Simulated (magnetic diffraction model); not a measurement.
**Solving a magnetic structure from powder neutron data: SrMn3Cd2O9**

Space group P6_3/mmc (no. 194), a = 5.4520 Å, c = 12.8520 Å.

| site | atom | x | y | z |
| --- | --- | --- | --- | --- |
| 4f | Cd | 2/3 | 1/3 | 0.5901 |
| 2b | Sr | 0 | 0 | 1/4 |
| 4f | Mn | 2/3 | 1/3 | 0.3441 |
| 2a | Mn | 0 | 0 | 1/2 |
| 12k | O | 0.1601 | 0.8399 | 0.5812 |
| 6h | O | 0.5100 | 0.4900 | 1/4 |

This is a made-up structure (elements placed in a structure type, unrelaxed), so the numbers test the method and describe no known phase.

Only Mn is taken to order (form factors of Mn4+); orders and moment sizes are assumed, and not adapted to the symmetry. Radiation: neutrons of λ = 1.594 Å (absorption by Cd left out), 1.5° to 60°; isotropic B of 0.24 Å² (Cd), 0.24 Å² (Sr), 0.37 Å² (Mn) and 0.37 Å² (O). Simulated constant-wavelength pattern: nuclear and magnetic terms add, the magnetic one as |2.695 fm × Σ f S⊥ exp(2πi Q·r) exp(−B s²)|², summed over all Q at one angle with the factor 1/(sin²θ cos θ). For a modulated order the moment at position r is S exp(−2πi k·r) + c.c., with S = m/2 for a sine wave of amplitude m and S = m(u + iv)/2 for moments turning in a plane, u and v being orthogonal unit vectors in it; the phase factor of the sum at Q = H + k is then exp(2πi H·r). Free-ion form factors, Sears's scattering lengths of 1992, no absorption; a label names one of the reflections at its angle. The strongest nuclear line in the range is 100, and lines under 0.2 are left out.

Above the ordering temperature:

```
2θ (°)    index      I
 14.25  (0 0 2)    0.7
 19.44  (1 0 0)    1.9
 20.72  (1 0 1)    3.8
 24.18  (1 0 2)    3.6
 28.73  (0 0 4)    0.3
 29.10  (1 0 3)    0.5
 34.00  (1 1 0)    5.9
 34.92  (1 0 4)    2.5
 37.03  (1 1 2)    1.4
 40.15  (2 0 1)   40.2
 41.35  (1 0 5)    6.7
 42.16  (2 0 2)  100.0
 43.69  (0 0 6)   59.9
 45.09  (1 1 4)    0.2
 45.34  (2 0 3)   84.1
 48.23  (1 0 6)    0.9
 49.53  (2 0 4)   37.9
 53.60  (2 1 1)    3.9
 54.57  (2 0 5)    6.4
 55.23  (2 1 2)    4.1
 55.52  (1 0 7)    0.2
 56.48  (1 1 6)    3.8
```
(The table stops after 22 lines; 1 more lie at higher angle.)

Below it (cell unchanged):

```csv
2θ (°),I
5.92,12.3
8.30,6.2
13.06,1.4
14.25,0.7
15.44,0.9
19.44,1.9
19.47,2.9
20.24,0.9
20.34,8.8
20.72,3.8
21.16,8.5
22.65,0.7
23.48,0.3
24.18,3.6
24.92,0.3
27.50,0.8
28.20,2.0
28.73,0.3
29.10,0.5
29.95,0.7
30.02,1.8
33.90,0.6
34.00,5.9
34.02,2.8
34.54,0.7
34.88,0.2
34.92,2.5
35.06,0.7
35.95,0.5
36.56,0.4
37.03,1.4
37.54,0.3
39.48,0.4
39.89,0.5
39.94,1.3
40.15,40.2
```
(The table stops after 36 lines; 38 more lie at higher angle.)

**Question.** Find the propagation vector, then choose among these models:
A. a sine wave with moments along [010] (amplitudes given), 2.68 μB on Mn; signs + at (2/3, 1/3, 0.3441), + at (1/3, 2/3, 0.6559), + at (1/3, 2/3, 0.8441), + at (2/3, 1/3, 0.1559), − at (0, 0, 1/2), + at (0, 0, 0)
B. moments turning in the plane of [001] and [100], 2.68 μB on Mn; signs + at (2/3, 1/3, 0.3441), + at (1/3, 2/3, 0.6559), + at (1/3, 2/3, 0.8441), + at (2/3, 1/3, 0.1559), − at (0, 0, 1/2), + at (0, 0, 0)
C. moments turning in the plane of [010] and [001], 2.68 μB on Mn; signs + at (2/3, 1/3, 0.3441), + at (1/3, 2/3, 0.6559), + at (1/3, 2/3, 0.8441), + at (2/3, 1/3, 0.1559), − at (0, 0, 1/2), + at (0, 0, 0)
D. moments turning in the plane of [100] and [010], 2.68 μB on Mn; signs + at (2/3, 1/3, 0.3441), + at (1/3, 2/3, 0.6559), + at (1/3, 2/3, 0.8441), + at (2/3, 1/3, 0.1559), − at (0, 0, 1/2), + at (0, 0, 0)

The new lines index as (0 0 5/6) at 5.92°, (0 0 7/6) at 8.30°, (0 0 11/6) at 13.06° and (0 0 13/6) at 15.44°, that is as H ± k with k = (0 0 1/6). Satellites come in pairs about each point of the reciprocal lattice. Below the range, at 1.18°, lies the magnetic line (0 0 1/6) with 1245.

Magnetic intensity, observed (below minus above) and for each model:

| 2θ (°) | index | observed | A | B | C | D |
| --- | --- | --- | --- | --- | --- | --- |
| 5.92 | (0 0 5/6) | 12.3 | 6.1 | 6.1 | 6.1 | 12.3 |
| 8.30 | (0 0 7/6) | 6.2 | 3.1 | 3.1 | 3.1 | 6.2 |
| 19.47 | (1 0 1/6) | 2.9 | 1.5 | 4.4 | 4.4 | 2.9 |
| 20.34 | (1 0 5/6) | 8.8 | 4.4 | 11.8 | 11.8 | 8.8 |
| 21.16 | (1 0 7/6) | 8.5 | 4.3 | 10.5 | 10.5 | 8.5 |
| 34.02 | (1 1 1/6) | 2.8 | 1.4 | 4.2 | 4.2 | 2.8 |
| 39.94 | (2 0 5/6) | 1.3 | 0.7 | 2.0 | 2.0 | 1.3 |
| 40.24 | (1 0 29/6) | 2.9 | 1.4 | 1.8 | 1.8 | 2.9 |

Model D matches.

The structure used: k = (0 0 1/6), moments turning in the plane of [100] and [010], 2.68 μB on Mn; signs + at (2/3, 1/3, 0.3441), + at (1/3, 2/3, 0.6559), + at (1/3, 2/3, 0.8441), + at (2/3, 1/3, 0.1559), − at (0, 0, 1/2), + at (0, 0, 0).

[Logs are printed without paths, hosts, clocks, repeated set-up lines and the standing remarks that a program may print on its own settings, such as how far it seeks lower states.]
